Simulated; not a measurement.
# Simulated STM of Mo(110)-(rectangular two-atom cell)-Sb, longbridge site

Wanted: filled- and empty-state images of Mo(110)-(rectangular two-atom cell)-Sb, longbridge site.

Calculated with an electronic-structure code; plane-wave DFT, PBE, built-in PAW, in the first sound run; inputs show where later runs differ.

## 1. The structure

The cell holds 9 atoms: 8 Mo and 1 Sb. Its edges and angles: a = 4.455 Å, b = 3.150 Å, c = 26.221 Å, α = 90.0°, β = 90.0°, γ = 90.0°. Vacuum lies along c.

## 2. Relaxation

The structure is relaxed first, because levels and dipoles at a surface follow the positions of the outer atoms.

The input, input.yaml:

```yaml
crystal:
  lattice:
    - [4.4547727215, 0.0, 0.0]
    - [0.0, 3.15, 0.0]
    - [0.0, 0.0, 26.2213855392]
  atoms:
    - { symbol: Mo, position: [0.0, 0.0, 0.3241628856] }
    - { symbol: Mo, position: [0.5, 0.5, 0.3241628856] }
    - { symbol: Mo, position: [0.0, 0.5, 0.4091082962] }
    - { symbol: Mo, position: [0.5, 0.0, 0.4091082962] }
    - { symbol: Mo, position: [0.0, 0.0, 0.4940537067] }
    - { symbol: Mo, position: [0.5, 0.5, 0.4940537067] }
    - { symbol: Mo, position: [0.0, 0.5, 0.5789991173] }
    - { symbol: Mo, position: [0.5, 0.0, 0.5789991173] }
    - { symbol: Sb, position: [0.0, 0.0, 0.6758371144] }
kpoints:
  mp_grid: { grid: [6, 9, 1] }
hamiltonian:
  xc: pbe
scf:
  occupations: { method: fermi_dirac, width: 0.1 }
  convergence: { dr2_threshold: 1.0e-08 }
efield:
  axis: 3
  dipole_correction: true
  ramp_position: 0.97
  ramp_width: 0.06
relax:
  f_tol: 0.015
  max_steps: 90
  constraints: [{ sites: [0, 1, 2, 3] }]
output:
  write_potential: true
  write_density: true
  volumetric_format: npy
```

The run is started by

```console
dft run input.yaml --threads 4 --pin off --max-ram 6144MiB --backend cpu --events-out ev --progress --plain --runs-dir out
```

Numbers of over 12 decimals in the logs are rounded to 6 here.

The log of the run:

```text
Engine: dft, x86_64-unknown-linux-gnu
Pseudopotentials: kind: paw
Pseudopotential: Mo, paw, valence charge 14, recommended cutoff 420 eV (normal), Mo.paw
Pseudopotential: Sb, paw, valence charge 15, recommended cutoff 420 eV (normal), Sb.paw
Functional definition: PBE
  parameter kappa = 0.804
  parameter beta = 0.066725
  exchange = pbe_x(kappa = kappa, mu = beta*pi^2/3)
  correlation = pbe_c(beta = beta)
Crystal: 9 atoms, lattice volume = 367.952 Å³
Basis set: ecut = 420 eV, 7203 PW (Γ), exchange–correlation on 60×48×360 points (8 copies of the dense FFT grid, shifted against one another)
Bands: 77, of which v1, the nominal top of the filled ones, is band 64 counted from 1 (63 counted from 0)
Symmetry: 4 space group operations
Space group: Pmm2 (ITA 25), of the structure as read, at distance tolerance 7.2e-5 Å
k-points: 20 of 54
Non-local potential: Mo, projectors of the file, l = 0: 3, l = 1: 2, l = 2: 2, l = 3: 1
Non-local potential: Sb, projectors of the file, l = 0: 2, l = 1: 2, l = 2: 2, l = 3: 2
PAW form: soft (Blöchl's): semilocal exchange-correlation on the pseudo side does not see the compensation charge
PAW one-centre angular grid: Mo, 590 points (default); XC on 64 Gauss nodes
PAW one-centre angular grid: Sb, 590 points (default); XC on 64 Gauss nodes
Initial density: superposition of atomic densities (neutral atoms: chi_scale 0, normalization atom), corrected by the library's trained network
Initial wavefunctions: pseudopotential atomic-orbital guess
Functional: x = pbe(κ = 0.804, μ = 0.219515), c = pbe(β = 0.066725)
SCF iter   1: F=—  HF=-46129.350068 eV  |F-HF|=—  |Δ(HF+E_count)|=         —  Δρ=6.78e-3  dr2=5.64e0  ethr=1.77e-3  p=0.105 e·Å  D=5.18e-2 V/Å  ΔV_dip=-1.36 eV  dr2_dipole=3.61e0  V_vac-E_F(+/−)=3.58/4.93 eV  ⟨swp⟩=8.8  Hψ=7292  notcnv=0
efield: sawtooth ramp at fractional position 0.9700 (set: `efield.ramp_position`, or a place that a band, a saddle search or an elastic batch's reference lends), width 0.0600; the density the first Hamiltonian is built on has a dipole p = 0.105 e·Å; the dipole correction subtracts the counter field D = 5.18e-2 V/Å, which shifts the + side's vacuum level by -1.36 eV against the − side's; the planar-averaged density in the ramp window peaks in size at 3.0e-5 e/Å³
preconditioner: auto → LDOS  [metal: Δε(μ)=0.075 eV  Ē_g=4.187 eV  σ=0.100 eV  W_gap=0.18  n_scr=66 (ndim 8)  ℏωp=14.1 eV  f_vac=0.516  D(μ)=6.67/eV (n_scr^D=32)  β→1.0]
SCF iter   2: F=—  HF=-46129.279172 eV  |F-HF|=—  |Δ(HF+E_count)|=   7.09e-2  Δρ=5.83e-3  dr2=1.88e0  ethr=1.77e-3  p=-0.029 e·Å  D=-1.44e-2 V/Å  ΔV_dip=0.38 eV  dr2_dipole=7.06e-1  V_vac-E_F(+/−)=5.07/4.69 eV  ⟨swp⟩=3.0  Hψ=2165  notcnv=0
SCF iter   3: F=—  HF=-46129.177237 eV  |F-HF|=—  |Δ(HF+E_count)|=   1.02e-1  Δρ=1.04e-3  dr2=3.70e-2  ethr=1.48e-3  p=0.026 e·Å  D=1.28e-2 V/Å  ΔV_dip=-0.34 eV  dr2_dipole=2.05e-2  V_vac-E_F(+/−)=4.39/4.73 eV  ⟨swp⟩=2.4  Hψ=2264  notcnv=0
SCF iter   4: F=—  HF=-46129.177221 eV  |F-HF|=—  |Δ(HF+E_count)|=   1.63e-5  Δρ=5.43e-4  dr2=2.66e-3  ethr=2.91e-5  p=0.021 e·Å  D=1.02e-2 V/Å  ΔV_dip=-0.27 eV  dr2_dipole=4.09e-4  V_vac-E_F(+/−)=4.44/4.71 eV  ⟨swp⟩=2.1  Hψ=2160  notcnv=0
SCF iter   5: F=—  HF=-46129.177040 eV  |F-HF|=—  |Δ(HF+E_count)|=   1.81e-4  Δρ=1.51e-4  dr2=1.75e-4  ethr=2.09e-6  p=0.019 e·Å  D=9.45e-3 V/Å  ΔV_dip=-0.25 eV  dr2_dipole=1.34e-6  V_vac-E_F(+/−)=4.45/4.70 eV  ⟨swp⟩=2.1  Hψ=2001  notcnv=0
SCF iter   6: F=—  HF=-46129.177049 eV  |F-HF|=—  |Δ(HF+E_count)|=   9.14e-6  Δρ=4.37e-5  dr2=1.34e-5  ethr=1.38e-7  p=0.019 e·Å  D=9.22e-3 V/Å  ΔV_dip=-0.24 eV  dr2_dipole=2.13e-7  V_vac-E_F(+/−)=4.45/4.69 eV  ⟨swp⟩=2.5  Hψ=2113  notcnv=0
SCF iter   7: F=—  HF=-46129.177186 eV  |F-HF|=—  |Δ(HF+E_count)|=   1.37e-4  Δρ=1.92e-5  dr2=3.05e-6  ethr=1.05e-8  p=0.019 e·Å  D=9.12e-3 V/Å  ΔV_dip=-0.24 eV  dr2_dipole=4.45e-10  V_vac-E_F(+/−)=4.45/4.69 eV  ⟨swp⟩=2.5  Hψ=2205  notcnv=0
SCF iter   8: F=—  HF=-46129.177157 eV  |F-HF|=—  |Δ(HF+E_count)|=   2.97e-5  Δρ=5.35e-6  dr2=3.10e-7  ethr=2.40e-9  p=0.018 e·Å  D=9.05e-3 V/Å  ΔV_dip=-0.24 eV  dr2_dipole=4.08e-10  V_vac-E_F(+/−)=4.45/4.69 eV  ⟨swp⟩=2.3  Hψ=2318  notcnv=0
SCF iter   9: F=—  HF=-46129.177157 eV  |F-HF|=—  |Δ(HF+E_count)|=   8.02e-8  Δρ=1.80e-6  dr2=3.89e-8  ethr=2.44e-10  p=0.018 e·Å  D=9.03e-3 V/Å  ΔV_dip=-0.24 eV  dr2_dipole=8.90e-9  V_vac-E_F(+/−)=4.45/4.69 eV  ⟨swp⟩=2.9  Hψ=2766  notcnv=0
SCF iter  10: F=-46129.177157 eV  HF=-46129.177157 eV  |F-HF|=6.33e-9  |Δ(HF+E_count)|=   3.51e-8  Δρ=7.81e-7  dr2=4.87e-9  ethr=7.87e-12  p=0.018 e·Å  D=9.02e-3 V/Å  ΔV_dip=-0.24 eV  dr2_dipole=2.28e-10  V_vac-E_F(+/−)=4.45/4.69 eV  ⟨swp⟩=10.3  Hψ=11260  notcnv=0
SCF 1 converged in 10 iterations: F = -46129.177157 eV  dr2 = 4.87e-9
  greatest PAW one-centre occupation: 0.998 electrons in one spin orbital (limit 2), on the Mo atom at site 1 (counted from 0), in its partial waves of l = 0
relax step   1: F+E_penalty+E_count = -46129.17715667 eV  Δ(F+E_penalty+E_count) = +0.000e0 eV  max|allowed force component| = 1.707e0 eV/Å  Δτ_max = 0.0000 Å  (10 SCF iters, accepted)
Initial density: handed on by an earlier stage of this run
Initial wavefunctions: those handed on with the density
iter 1 solved again at ethr=1.04e-3 eV; its pass at ethr=3.10e-3 eV (dr2=1.32e0 eV) is discarded
SCF iter   1: F=—  HF=-46129.505573 eV  |F-HF|=—  |Δ(HF+E_count)|=         —  Δρ=6.79e-3  dr2=1.42e0  ethr=1.04e-3  p=0.018 e·Å  D=9.02e-3 V/Å  ΔV_dip=-0.24 eV  dr2_dipole=4.98e-1  V_vac-E_F(+/−)=4.48/4.72 eV  ⟨swp⟩=1.4  Hψ=5233  notcnv=0
efield: sawtooth ramp at fractional position 0.9700 (set: `efield.ramp_position`, or a place that a band, a saddle search or an elastic batch's reference lends), width 0.0600; the density the first Hamiltonian is built on has a dipole p = 0.018 e·Å; the dipole correction subtracts the counter field D = 9.02e-3 V/Å, which shifts the + side's vacuum level by -0.24 eV against the − side's; the planar-averaged density in the ramp window peaks in size at 2.1e-6 e/Å³
preconditioner: auto → LDOS  [metal: Δε(μ)=0.041 eV  Ē_g=4.190 eV  σ=0.100 eV  W_gap=0.10  n_scr=66 (ndim 8)  ℏωp=14.1 eV  f_vac=0.523  D(μ)=6.58/eV (n_scr^D=32)  β→1.0]
SCF iter   2: F=—  HF=-46129.475653 eV  |F-HF|=—  |Δ(HF+E_count)|=   2.99e-2  Δρ=3.63e-3  dr2=2.26e-1  ethr=1.04e-3  p=-0.002 e·Å  D=-8.08e-4 V/Å  ΔV_dip=0.02 eV  dr2_dipole=2.45e-2  V_vac-E_F(+/−)=4.69/4.67 eV  ⟨swp⟩=3.2  Hψ=2159  notcnv=0
[...]
SCF iter   6: F=—  HF=-46129.484509 eV  |F-HF|=—  |Δ(HF+E_count)|=   1.98e-5  Δρ=1.39e-5  dr2=9.09e-7  ethr=8.12e-9  p=-0.003 e·Å  D=-1.44e-3 V/Å  ΔV_dip=0.04 eV  dr2_dipole=2.87e-9  V_vac-E_F(+/−)=4.73/4.69 eV  ⟨swp⟩=2.8  Hψ=2670  notcnv=0
SCF iter   7: F=—  HF=-46129.484510 eV  |F-HF|=—  |Δ(HF+E_count)|=   5.85e-7  Δρ=4.81e-6  dr2=7.33e-8  ethr=7.16e-10  p=-0.003 e·Å  D=-1.45e-3 V/Å  ΔV_dip=0.04 eV  dr2_dipole=2.57e-9  V_vac-E_F(+/−)=4.73/4.69 eV  ⟨swp⟩=3.0  Hψ=3019  notcnv=0
SCF iter   8: F=—  HF=-46129.484510 eV  |F-HF|=—  |Δ(HF+E_count)|=   1.48e-7  Δρ=1.81e-6  dr2=1.70e-8  ethr=7.87e-12  p=-0.003 e·Å  D=-1.45e-3 V/Å  ΔV_dip=0.04 eV  dr2_dipole=7.66e-10  V_vac-E_F(+/−)=4.73/4.69 eV  ⟨swp⟩=10.7  Hψ=11553  notcnv=0
SCF iter   9: F=-46129.484510 eV  HF=-46129.484510 eV  |F-HF|=2.80e-9  |Δ(HF+E_count)|=   1.60e-8  Δρ=5.86e-7  dr2=1.91e-9  ethr=7.87e-12  p=-0.003 e·Å  D=-1.45e-3 V/Å  ΔV_dip=0.04 eV  dr2_dipole=3.56e-13  V_vac-E_F(+/−)=4.73/4.69 eV  ⟨swp⟩=9.6  Hψ=10006  notcnv=0
SCF 3 converged in 9 iterations: F = -46129.484510 eV  dr2 = 1.91e-9
relax step   3: F+E_penalty+E_count = -46129.48450992 eV  Δ(F+E_penalty+E_count) = -2.679e-2 eV  max|allowed force component| = 2.273e-1 eV/Å  Δτ_max = 0.1618 Å  (9 SCF iters, accepted)
[...]
relax step   4: F+E_penalty+E_count = -46129.49017402 eV  Δ(F+E_penalty+E_count) = -5.664e-3 eV  max|allowed force component| = 4.361e-2 eV/Å  Δτ_max = 0.0453 Å  (8 SCF iters, accepted)
SCF iter   1: F=—  HF=-46129.490366 eV  |F-HF|=—  |Δ(HF+E_count)|=         —  Δρ=3.45e-4  dr2=8.20e-4  ethr=4.21e-6  p=-0.001 e·Å  D=-4.79e-4 V/Å  ΔV_dip=0.01 eV  dr2_dipole=4.40e-5  V_vac-E_F(+/−)=4.70/4.68 eV  ⟨swp⟩=2.1  Hψ=2502  notcnv=0
efield: sawtooth ramp at fractional position 0.9700 (set: `efield.ramp_position`, or a place that a band, a saddle search or an elastic batch's reference lends), width 0.0600; the density the first Hamiltonian is built on has a dipole p = -0.001 e·Å; the dipole correction subtracts the counter field D = -4.79e-4 V/Å, which shifts the + side's vacuum level by +0.01 eV against the − side's; the planar-averaged density in the ramp window peaks in size at 1.4e-6 e/Å³
preconditioner: auto → LDOS  [metal: Δε(μ)=0.058 eV  Ē_g=4.212 eV  σ=0.100 eV  W_gap=0.14  n_scr=66 (ndim 8)  ℏωp=14.1 eV  f_vac=0.528  D(μ)=6.85/eV (n_scr^D=32)  β→1.0]
SCF iter   2: F=—  HF=-46129.490336 eV  |F-HF|=—  |Δ(HF+E_count)|=   3.06e-5  Δρ=1.46e-4  dr2=1.80e-4  ethr=6.46e-7  p=-0.001 e·Å  D=-5.11e-4 V/Å  ΔV_dip=0.01 eV  dr2_dipole=3.36e-6  V_vac-E_F(+/−)=4.70/4.68 eV  ⟨swp⟩=2.0  Hψ=2188  notcnv=0
SCF iter   3: F=—  HF=-46129.490316 eV  |F-HF|=—  |Δ(HF+E_count)|=   2.00e-5  Δρ=6.25e-5  dr2=3.13e-5  ethr=1.41e-7  p=-0.001 e·Å  D=-5.86e-4 V/Å  ΔV_dip=0.02 eV  dr2_dipole=2.25e-9  V_vac-E_F(+/−)=4.70/4.68 eV  ⟨swp⟩=2.6  Hψ=2719  notcnv=0
SCF iter   4: F=—  HF=-46129.490441 eV  |F-HF|=—  |Δ(HF+E_count)|=   1.25e-4  Δρ=1.00e-5  dr2=5.04e-7  ethr=2.46e-8  p=-0.001 e·Å  D=-5.39e-4 V/Å  ΔV_dip=0.01 eV  dr2_dipole=3.73e-9  V_vac-E_F(+/−)=4.70/4.68 eV  ⟨swp⟩=2.6  Hψ=2292  notcnv=0
SCF iter   5: F=—  HF=-46129.490412 eV  |F-HF|=—  |Δ(HF+E_count)|=   2.92e-5  Δρ=2.61e-6  dr2=3.04e-8  ethr=3.97e-10  p=-0.001 e·Å  D=-5.43e-4 V/Å  ΔV_dip=0.01 eV  dr2_dipole=4.04e-10  V_vac-E_F(+/−)=4.70/4.68 eV  ⟨swp⟩=2.8  Hψ=3059  notcnv=0
SCF iter   6: F=-46129.490412 eV  HF=-46129.490412 eV  |F-HF|=8.46e-9  |Δ(HF+E_count)|=   4.42e-8  Δρ=9.41e-7  dr2=4.82e-9  ethr=7.87e-12  p=-0.001 e·Å  D=-5.43e-4 V/Å  ΔV_dip=0.01 eV  dr2_dipole=2.40e-10  V_vac-E_F(+/−)=4.70/4.68 eV  ⟨swp⟩=10.2  Hψ=11216  notcnv=0
SCF 5 converged in 6 iterations: F = -46129.490412 eV  dr2 = 4.82e-9
relax step   5: F+E_penalty+E_count = -46129.49041187 eV  Δ(F+E_penalty+E_count) = -2.378e-4 eV  max|allowed force component| = 1.160e-2 eV/Å  Δτ_max = 0.0057 Å  (6 SCF iters, accepted)
NSCF: frozen V_eff on 20 k-points
the band table was solved once a step of the walk had ended and its energy, with any forces and stress, was formed, with the checks that follow a solve (6610 applications of the Hamiltonian). They found nothing against the state; the energy, forces and stress were not computed again (output.eigenvalues in the input reference)
WARN: The output density's exchange-correlation potential varies sharply where the density is thin. Do not read a vacuum level from v_tot or v_xc, or from such a field of the output density. On a cell that repeats whose density bears no net charge and no dipole along the vacuum's axis use v_es (v_loc + v_h of the components); under efield.dipole_correction with no amplitude use v_es + v_field, which holds any externa [...]
SCF converged after 6 iterations
Free energy (F): -46129.490412 eV
Harris-Foulkes:  -46129.490412 eV  (|F-HF|=8.46e-9)
Internal energy: -46129.263347 eV  (E = F + TS)
E sigma→0 (E₀):  -46129.376879 eV
Entropy (-TS):   -0.227065 eV (-25.229 meV/atom)
Fermi energy:    5.259999 eV
Dipole field:    D = -0.000558 V/Å  (p = -0.001135 e·Å, saw-weighted, corrected)
Work function:   Φ+ = 4.6987 eV   Φ− = 4.6841 eV
Levels:          The Fermi level and band energies are counted from a zero that moves with the ramp; work functions are not
--- Per-component energies (eV) ---
  E_band       = -2425.704648
  E_kinetic    = 3725.984808
  E_local      = -175774.073103  (includes V_loc(G=0)·N_el)
  E_nonlocal   = 1506.615977
  E_hartree    = 85841.886983
  E_xc         = -1601.165669
  E_vxc        = -1921.205491  (∫ρ·V_xc dr)
  E_paw        = -30185.901480  (= ΣΔE_a)
  E_vpaw       = -1646.754517  (= ΣTr[D̂ρ^β])
  E_aug_tail   = 0.000337  (compensation charges beyond the density's cutoff)
  E_efield     = 0.000000  (sawtooth field / dipole correction)
  E_vefield    = -0.043213  (∫n·V_field dr)
  E_ewald      = 70357.388799
  E_smearing   = -0.227065  (= −TS)
  E_closure    = -0.000000  (closes the sum)
  Σ components = -46129.490412   (vs F -46129.490412, Δ=0.00e0)
--- Forces (eV/Å), atoms counted from 1 ---
  atom   1  Mo     0.00000000     0.00000000     0.41235194
  atom   2  Mo     0.00000000     0.00000000     0.59436836
  atom   3  Mo     0.00000000    -0.00000000    -0.44977212
  atom   4  Mo     0.00000000    -0.00000000    -0.55362606
  atom   5  Mo     0.00000000    -0.00000000    -0.00518905
  atom   6  Mo     0.00000000    -0.00000000    -0.00000101
  atom   7  Mo     0.00000000    -0.00000000    -0.01039546
  atom   8  Mo     0.00000000     0.00000000     0.01160229
  atom   9  Sb     0.00000000     0.00000000     0.00065985
  max |Σ_I F_I| component: 1.27e-6 eV/Å
--- Band table (eV; the first three rows and the last of 20) ---
  k-point 0: bands = [... 60 lower, 4.7366, 5.6255, 5.6302, 5.8861, 6.0296, 6.3401, 6.4698, 6.4893, ... 9 higher]
  k-point 1: bands = [... 60 lower, 4.6408, 4.8469, 5.6299, 5.9628, 6.2274, 6.3818, 6.4314, 6.5693, ... 9 higher]
  k-point 2: bands = [... 60 lower, 4.4406, 4.7167, 5.1402, 5.4259, 5.7657, 5.9555, 6.4595, 6.5818, ... 9 higher]
  k-point 19: bands = [... 60 lower, 5.2136, 5.8593, 6.2652, 6.4847, 6.6533, 6.6615, 6.6916, 6.8241, ... 9 higher]
--- Relaxed structure (5 steps of the walk, 5 accepted, 0 SCFs on fresh bases) ---
  F+E_penalty+E_count = -46129.49041187 eV   max|allowed force component| = 1.160e-2 eV/Å
  atoms:
    - { symbol: Mo, position: [0.0, 0.0, 0.3241628856] }
    - { symbol: Mo, position: [0.5, 0.500000, 0.3241628856] }
    - { symbol: Mo, position: [0.0, 0.500000, 0.4091082962] }
    - { symbol: Mo, position: [0.5, 0.0, 0.4091082962] }
    - { symbol: Mo, position: [0.0, -2.0546609468583447e-19, 0.493609] }
    - { symbol: Mo, position: [0.5, 0.500000, 0.495356] }
    - { symbol: Mo, position: [0.0, 0.500000, 0.576721] }
    - { symbol: Mo, position: [0.5, 1.004601384404362e-18, 0.581173] }
    - { symbol: Sb, position: [0.0, -5.459475464992622e-18, 0.664022] }
```

Wall time 62 s (4 threads of Intel Xeon Platinum 8375C at 2.90GHz (Ice Lake), shared host); peak memory 1.2 GiB.

The steps of the relaxation:

```tsv
step	energy less that of the first step (eV)	largest force component (eV/Å)
1	0.0000	1.7065
2	-0.2806	0.3995
3	-0.3074	0.2273
4	-0.3130	0.0436
5	-0.3133	0.0116
```

Forces are held to the 4 operations that the run works with; a distortion that breaks them can't arise in this run.

The atoms that moved most (Å):

```tsv
atom	dx	dy	dz	length
Sb9	0.000	0.000	-0.310	0.310
Mo7	0.000	0.000	-0.060	0.060
Mo8	0.000	0.000	0.057	0.057
Mo6	0.000	0.000	0.034	0.034
Mo5	0.000	0.000	-0.012	0.012
```

Final coordinates:

```cif
data_structure
_symmetry_space_group_name_H-M 'P 1'
_symmetry_Int_Tables_number 1
_cell_length_a 4.4548
_cell_length_b 3.1500
_cell_length_c 26.2214
_cell_angle_alpha 90.000
_cell_angle_beta 90.000
_cell_angle_gamma 90.000
_cell_volume 367.95
loop_
_atom_site_label
_atom_site_type_symbol
_atom_site_fract_x
_atom_site_fract_y
_atom_site_fract_z
_atom_site_occupancy
Mo1 Mo 0.00000 0.00000 0.32416 1
Mo2 Mo 0.50000 0.50000 0.32416 1
Mo3 Mo 0.00000 0.50000 0.40911 1
Mo4 Mo 0.50000 0.00000 0.40911 1
Mo5 Mo 0.00000 0.00000 0.49361 1
Mo6 Mo 0.50000 0.50000 0.49536 1
Mo7 Mo 0.00000 0.50000 0.57672 1
Mo8 Mo 0.50000 0.00000 0.58117 1
Sb9 Sb 0.00000 0.00000 0.66402 1
```

Numbers from this step:

* energy at zero smearing: -46129.3769 eV
* work function, upper face: 4.699 eV
* dipole along the normal: -0.001135 e·Å

The relaxation took 5 steps and lowered the energy by 0.31 eV; the largest force on the free atoms ends at 0.012 eV/Å.

The work function of the upper face is 4.70 eV.

(Continued in part 2 of 4.)

[Logs are printed without paths, hosts, clocks, repeated set-up lines and the standing remarks that a program may print on its own settings, such as how far it seeks lower states.]

[Hosts, paths, dates, database ids (printed as entryN), source tags and the programs' standing remarks are cut or masked in the printed files.]
